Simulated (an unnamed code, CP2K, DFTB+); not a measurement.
# Twisted fluorographene monolayer on bilayer, 38.21° (84 atoms): relaxation in CP2K

Aim: move the atoms of twisted fluorographene monolayer on bilayer, 38.21° (84 atoms) with forces from CP2K.

Main program and level: CP2K 2026.2; the method is named at each step.

### 1. Starting point

The cell holds 84 atoms: 42 C and 42 F. Cell: a = 6.879 Å, b = 6.879 Å, c = 31.440 Å, α = 90.0°, β = 90.0°, γ = 120.0°. It derives from CF (fluorographene). Fluorographene (a = 2.6 Å) under fluorographene (a = 2.6 Å), monolayer on bilayer, commensurate cell of 7 unit cells a layer, twist 38.21 deg; facing planes 2.85, 2.87 Å apart; 16 Å of vacuum; layers as built, displaced by a Gaussian of 0.01 Å. Then every atom was moved at random, 0.05 Å r.m.s. a Cartesian component. Regions: layer 1, 28 atoms (14 C and 14 F); layer 2, 28 atoms (14 C and 14 F); layer 3, 28 atoms (14 C and 14 F). Vacuum lies along c.

### 2. Relaxation (PBE, SZV-MOLOPT-SR, 420/40 Ry, OT DIIS)

Method: Kohn-Sham DFT, PBE, GTH-PBE pseudopotentials, Gaussian and plane waves, SZV-MOLOPT-SR-GTH, orbital transformation.

Input file input.inp:

```
&GLOBAL
  PROJECT cell
  RUN_TYPE GEO_OPT
  PRINT_LEVEL LOW
&END GLOBAL
&MOTION
  &GEO_OPT
    OPTIMIZER LBFGS
    MAX_ITER 50
    MAX_FORCE 1.0E-03
    RMS_FORCE 6.7E-04
    MAX_DR 6.0E-3
    RMS_DR 3.0E-3
  &END GEO_OPT
  &PRINT
    &TRAJECTORY
    &END TRAJECTORY
    &FORCES ON
    &END FORCES
    &RESTART OFF
    &END RESTART
    &RESTART_HISTORY OFF
    &END RESTART_HISTORY
  &END PRINT
&END MOTION
&FORCE_EVAL
  METHOD QS
  &DFT
    BASIS_SET_FILE_NAME BASIS_MOLOPT
    POTENTIAL_FILE_NAME GTH_POTENTIALS
    &MGRID
      CUTOFF 420
      REL_CUTOFF 40
    &END MGRID
    &QS
      EPS_DEFAULT 1.0E-10
    &END QS
    &SCF
      SCF_GUESS ATOMIC
      EPS_SCF 1.0E-05
      MAX_SCF 30
      &OT
        MINIMIZER DIIS
        PRECONDITIONER FULL_SINGLE_INVERSE
      &END OT
      &OUTER_SCF
        EPS_SCF 1.0E-05
        MAX_SCF 8
      &END OUTER_SCF
      &PRINT
        &RESTART OFF
        &END RESTART
        &PROGRAM_RUN_INFO
          &EACH
            GEO_OPT 20
          &END EACH
        &END PROGRAM_RUN_INFO
      &END PRINT
    &END SCF
    &XC
      &XC_FUNCTIONAL PBE
      &END XC_FUNCTIONAL
    &END XC
    &PRINT
      &MULLIKEN OFF
      &END MULLIKEN
    &END PRINT
  &END DFT
  &SUBSYS
    &CELL
      A 6.87900 0.00000 0.00000
      B -3.43950 5.95739 0.00000
      C 0.00000 0.00000 31.44000
    &END CELL
    &TOPOLOGY
      COORD_FILE_NAME structure.xyz
      COORD_FILE_FORMAT XYZ
    &END TOPOLOGY
    &KIND C
      BASIS_SET SZV-MOLOPT-SR-GTH-q4
      POTENTIAL GTH-PBE-q4
    &END KIND
    &KIND F
      BASIS_SET SZV-MOLOPT-SR-GTH-q7
      POTENTIAL GTH-PBE-q7
    &END KIND
  &END SUBSYS
&END FORCE_EVAL
```

Input file structure.xyz:

```xyz
84

C 0.54691 1.44151 9.96522
C 1.43572 0.23055 9.38578
F 0.49133 1.34429 11.14705
F 1.50609 0.19481 7.99299
C -0.04065 3.91138 9.98251
C 0.96217 2.81785 9.51532
F -0.05538 3.98585 11.32343
F 1.02800 2.84763 8.00557
C 2.92547 0.53408 9.92215
C 0.45897 5.36618 9.41125
F 2.96626 0.67610 11.24703
F 0.44906 5.43076 8.01311
C 2.48604 3.25744 9.93535
C 3.47830 2.06650 9.44772
F 2.46137 3.10309 11.24514
F 3.43867 2.01467 8.03795
C 1.94325 5.70182 9.88631
C 3.01431 4.43432 9.44080
F 1.96413 5.70283 11.17189
F 2.94910 4.45756 8.03764
C 4.87649 2.27733 9.91083
C 5.98844 1.29943 9.38893
F 4.95439 2.45528 11.25646
F 5.90751 1.12303 8.00903
C -2.52373 4.83174 9.83475
C -1.45955 3.71175 9.34334
F -2.44786 4.87297 11.25080
F -1.45429 3.64902 7.97507
C 0.99952 2.85276 16.01868
C 1.97971 1.68916 15.43987
F 0.98903 2.87164 17.26590
F 1.88533 1.72371 14.07097
C 0.50822 5.41980 16.03723
C 1.55606 4.30296 15.51973
F 0.48125 5.30756 17.28634
F 1.36283 4.27377 14.03356
C 3.47482 1.89022 15.86965
C 4.42688 0.87556 15.46628
F 3.53818 1.92692 17.30112
F 4.45412 0.84255 14.06060
C 2.96574 4.51773 16.02057
C 3.92075 3.45922 15.52476
F 2.96918 4.53834 17.27848
F 3.90741 3.36831 14.16529
C 5.86074 1.19892 15.97183
C 0.03832 0.10092 15.42478
F 5.74128 1.16836 17.38066
F 0.02831 0.05606 14.19579
C -1.50922 3.66683 16.03251
C -0.50485 2.56108 15.47980
F -1.48191 3.67124 17.27031
F -0.44500 2.49698 14.15177
C 1.55128 0.25236 15.91116
C -1.03068 5.03650 15.34272
F 1.42485 0.33206 17.39387
F -0.99429 5.11156 14.13542
[... 24 atom lines left out ...]
C 4.41408 3.16320 22.06271
C 3.92106 4.47847 21.57947
F 4.46027 3.13990 23.48977
F 3.88681 4.51040 20.16059
```

Run with:

```bash
OMP_NUM_THREADS=1 mpirun -np 4 cp2k.psmp -i input.inp > output.txt
```

Numbers of over 12 decimals in the logs are rounded to 6 here.

What it wrote:

```text
CP2K| version string:                                       CP2K version 2026.2
 CP2K| Input file name                                                 input.inp
 GLOBAL| Basis set file name                                        BASIS_MOLOPT
 GLOBAL| Potential file name                                      GTH_POTENTIALS
 GLOBAL| Run type                                                        GEO_OPT
 GLOBAL| Total number of message passing processes                             4
 GLOBAL| Number of threads for this process                                    1
 TOTAL NUMBERS AND MAXIMUM NUMBERS
  Total number of            - Atomic kinds:                                   2
                             - Atoms:                                         84
                             - Shell sets:                                    84
                             - Shells:                                       168
                             - Primitive Cartesian functions:                420
                             - Cartesian basis functions:                    336
                             - Spherical basis functions:                    336
  Maximum angular momentum of- Orbital basis functions:                        1
                             - Local part of the GTH pseudopotential:          2
                             - Non-local part of the GTH pseudopotential:      0
 SCF PARAMETERS         Density guess:                                    ATOMIC
                        max_scf:                                              30
                        eps_scf:                                        1.00E-05
                        Outer loop SCF in use
                        eps_scf                                         1.00E-05
                        max_scf                                                8
 ***                     STARTING GEOMETRY OPTIMIZATION                      ***
[... lines left out ...]
 OPT| RMS step size is converged                                             YES
[... lines left out ...]
 OPT| Maximum gradient is converged                                           NO
[... lines left out ...]
 OPT| RMS gradient is converged                                               NO
[... lines left out ...]
 OPT| Total energy [hartree]                                    -1253.9917816398
[... lines left out ...]
 OPT| Convergence limit for maximum step size                       0.0060000000
 OPT| Maximum step size is converged                                          NO
[... lines left out ...]
 OPT| Convergence limit for RMS step size                           0.0030000000
 OPT| RMS step size is converged                                             YES
[...]
OPT| Maximum gradient                                              0.0018313279
 OPT| Convergence limit for maximum gradient                        0.0010000000
 OPT| Maximum gradient is converged                                           NO
[...]
OPT| RMS gradient                                                  0.0003717229
 OPT| Convergence limit for RMS gradient                            0.0006700000
 OPT| RMS gradient is converged                                              YES
[...]
OPTIMIZATION STEP:     24
 ENERGY| Total FORCE_EVAL ( QS ) energy [hartree]          -1253.991839
 L-BFGS| At iterate   24    f= -1.25399D+03    |proj g|=  8.76935D-04
 OPT| **************************************************************************
 OPT| Step number                                                             24
 OPT| Optimization method                                                  LBFGS
 OPT| Total energy [hartree]                                    -1253.9918387708
 OPT| Effective energy change [hartree]                            -0.0000571311
 OPT| Decrease in energy                                                     YES
[...]
OPT| Maximum step size                                             0.0047847205
 OPT| Convergence limit for maximum step size                       0.0060000000
 OPT| Maximum step size is converged                                         YES
[...]
OPT| RMS step size                                                 0.0010146614
 OPT| Convergence limit for RMS step size                           0.0030000000
 OPT| RMS step size is converged                                             YES
 OPT|
 OPT| Maximum gradient                                              0.0008769352
 OPT| Convergence limit for maximum gradient                        0.0010000000
 OPT| Maximum gradient is converged                                          YES
 OPT|
 OPT| RMS gradient                                                  0.0001957713
 OPT| Convergence limit for RMS gradient                            0.0006700000
 OPT| RMS gradient is converged                                              YES
 OPT| **************************************************************************
 ***                    GEOMETRY OPTIMIZATION COMPLETED                      ***
 write_final_structure: Optimization converged, writing XYZ file gladly:
  cell-FINAL-1_24.xyz
 write_final_structure: Optimization converged, writing CIF file gladly:
  cell-FINAL-1_24.cif
 write_final_structure: Done!
                    Reevaluating energy at the minimum
 Extrapolation method: ASPC
 Number of electrons:                                                        462
 Number of occupied orbitals:                                                231
 Number of molecular orbitals:                                               231
 Number of orbital functions:                                                336
 Number of independent orbital functions:                                    336
 SCF WAVEFUNCTION OPTIMIZATION
  ----------------------------------- OT ---------------------------------------
  Minimizer      : DIIS                : direct inversion
                                         in the iterative subspace
                                         using   7 DIIS vectors
                                         safer DIIS on
  Preconditioner : FULL_SINGLE_INVERSE : inversion of
                                         H + eS - 2*(Sc)(c^T*H*c+const)(Sc)^T
  Precond_solver : DEFAULT
  stepsize       :    0.08000000                  energy_gap     :    0.08000000
  eps_taylor     :   0.10000E-15                  max_taylor     :             4
  ----------------------------------- OT ---------------------------------------
  Step     Update method    Convergence         Total energy    Change
[...]
4 OT DIIS     0.80E-01     0.00002405     -1253.9918361622 -1.04E-05
     5 OT DIIS     0.80E-01     0.00000936     -1253.9918383911 -2.23E-06
  *** SCF run converged in     5 steps ***
  Electronic density on regular grids:       -461.9999991276        0.0000008724
  Core density on regular grids:              461.9999999829       -0.0000000171
  Total charge density on r-space grids:        0.0000008553
  Total charge density g-space grids:           0.0000008553
  Overlap energy of the core charge distribution:               1.97971e-07
  Self energy of the core charge distribution:              -3261.192507
  Core Hamiltonian energy:                                    937.545562
  Hartree energy:                                            1337.988173
  Exchange-correlation energy:                               -268.333066
  Total energy:                                             -1253.991838
  outer SCF iter =    1 RMS gradient =   0.94E-05 energy =      -1253.9918383911
  outer SCF loop converged in   1 iterations or    5 steps
 ENERGY| Total FORCE_EVAL ( QS ) energy [hartree]          -1253.991838
```

Run time: 9.1 min. Hardware: 4 MPI ranks of Intel Xeon Platinum 8488C (Sapphire Rapids), shared host; peak memory 2.1 GiB; 36 min of CPU time.

Banners, paths, timers and routine set-up lines are dropped from the logs unmarked, and long logs keep their key lines alone; longer cuts are marked.

This basis is small, so path and final geometry are those of the cheap level.

Step by step (22 of 26):

```tsv
step	energy less that of the first step (eV)
0	0.0000
1	-22.1921
2	-26.3527
4	-28.9346
5	-29.0784
6	-29.1596
7	-29.2205
8	-29.2268
10	-29.3033
11	-29.3264
12	-29.3632
13	-29.3860
14	-29.3980
15	-29.4095
17	-29.4334
18	-29.4432
19	-29.4530
20	-29.4641
21	-29.4732
23	-29.4858
24	-29.4874
25	-29.4873
```

The atoms that moved most (Å, the mean shift of all atoms taken out):

```tsv
atom	dx	dy	dz	length
F3	0.001	0.058	0.224	0.232
F48	-0.001	0.005	-0.227	0.227
F67	0.023	0.024	0.201	0.204
F19	0.016	-0.006	0.198	0.199
F44	0.024	0.017	-0.194	0.196
F52	-0.022	0.033	-0.177	0.181
F23	-0.029	-0.136	0.113	0.179
C22	-0.084	-0.151	0.022	0.174
```

### 3. Local order at the end (PBE, SZV-MOLOPT-SR, 420/40 Ry, OT DIIS)

Normalised to the volume that the atoms fill. g(r), total and by pair (bins of 0.2 Å):

```tsv
r (Å)	total	C-C	C-F	F-F
1.40	0.86	0.00	1.73	0.00
1.60	2.74	8.30	1.33	0.00
1.80	0.00	0.00	0.00	0.00
2.00	0.00	0.00	0.00	0.00
2.20	0.00	0.00	0.00	0.00
2.40	1.67	0.00	3.33	0.00
2.60	3.08	6.08	0.05	6.12
2.80	0.06	0.00	0.00	0.24
3.00	3.03	2.25	4.56	0.76
3.20	0.06	0.00	0.00	0.23
3.40	0.04	0.00	0.00	0.15
3.60	0.80	0.00	1.60	0.02
3.80	0.43	0.00	0.00	1.73
4.00	0.78	2.58	0.00	0.54
4.20	0.07	0.00	0.13	0.04
4.40	1.64	0.52	2.46	1.12
4.60	1.10	1.50	0.32	2.26
4.80	1.23	0.00	2.16	0.59
5.00	0.28	0.00	0.48	0.17
5.20	1.18	1.52	0.19	2.83
5.40	1.34	1.40	1.84	0.30
5.60	0.21	0.01	0.38	0.06
5.80	0.89	0.26	1.56	0.16
6.00	0.57	0.67	0.57	0.44
6.20	0.46	0.56	0.37	0.52
6.40	0.64	0.42	0.46	1.24
6.60	0.53	1.30	0.20	0.43
6.80	1.86	2.60	1.34	2.16
```

Bonds by pair of elements; cutoffs follow the first minimum of g(r), held within bounds set by covalent radii, and pairs that aren't listed don't count as bonded:

```tsv
pair A-B	cutoff (Å)	bonds	mean length (Å)	spread (Å)	shortest (Å)	B about A	A about B
C-C	1.85	63	1.57	0.002	1.56	3	3
C-F	1.62	42	1.5	0.002	1.50	1	1
```

How many atoms have how many bonded neighbours:

```tsv
element	mean	1	4
C	4	0	42
F	1	42	0
```

### 4. Outcome

```
energy change in the relaxation (PBE, SZV-MOLOPT-SR, 420/40 Ry, OT DIIS) : -351 meV/atom
r.m.s. displacement (PBE, SZV-MOLOPT-SR, 420/40 Ry, OT DIIS)             : 0.1202 Å
```

What this shows: The relaxation (PBE, SZV-MOLOPT-SR, 420/40 Ry, OT DIIS): first to last step the energy falls by 29.487 eV; the largest move, 0.23 Å, is that of F3 and 1 other atom alike. The cell is under 6 Å thick along two periodic directions, so every atom has periodic images of itself close by, which move with it and show among its neighbours and in g(r).

[Also dropped from logs without a mark: logging warnings of Python, and SIESTA's first energy breakdown and zero terms.]

[Logs are printed without paths, hosts, clocks, repeated set-up lines and the standing remarks that a program may print on its own settings, such as how far it seeks lower states.]

[Hosts, paths, dates, database ids (printed as entryN), source tags and the programs' standing remarks are cut or masked in the printed files.]
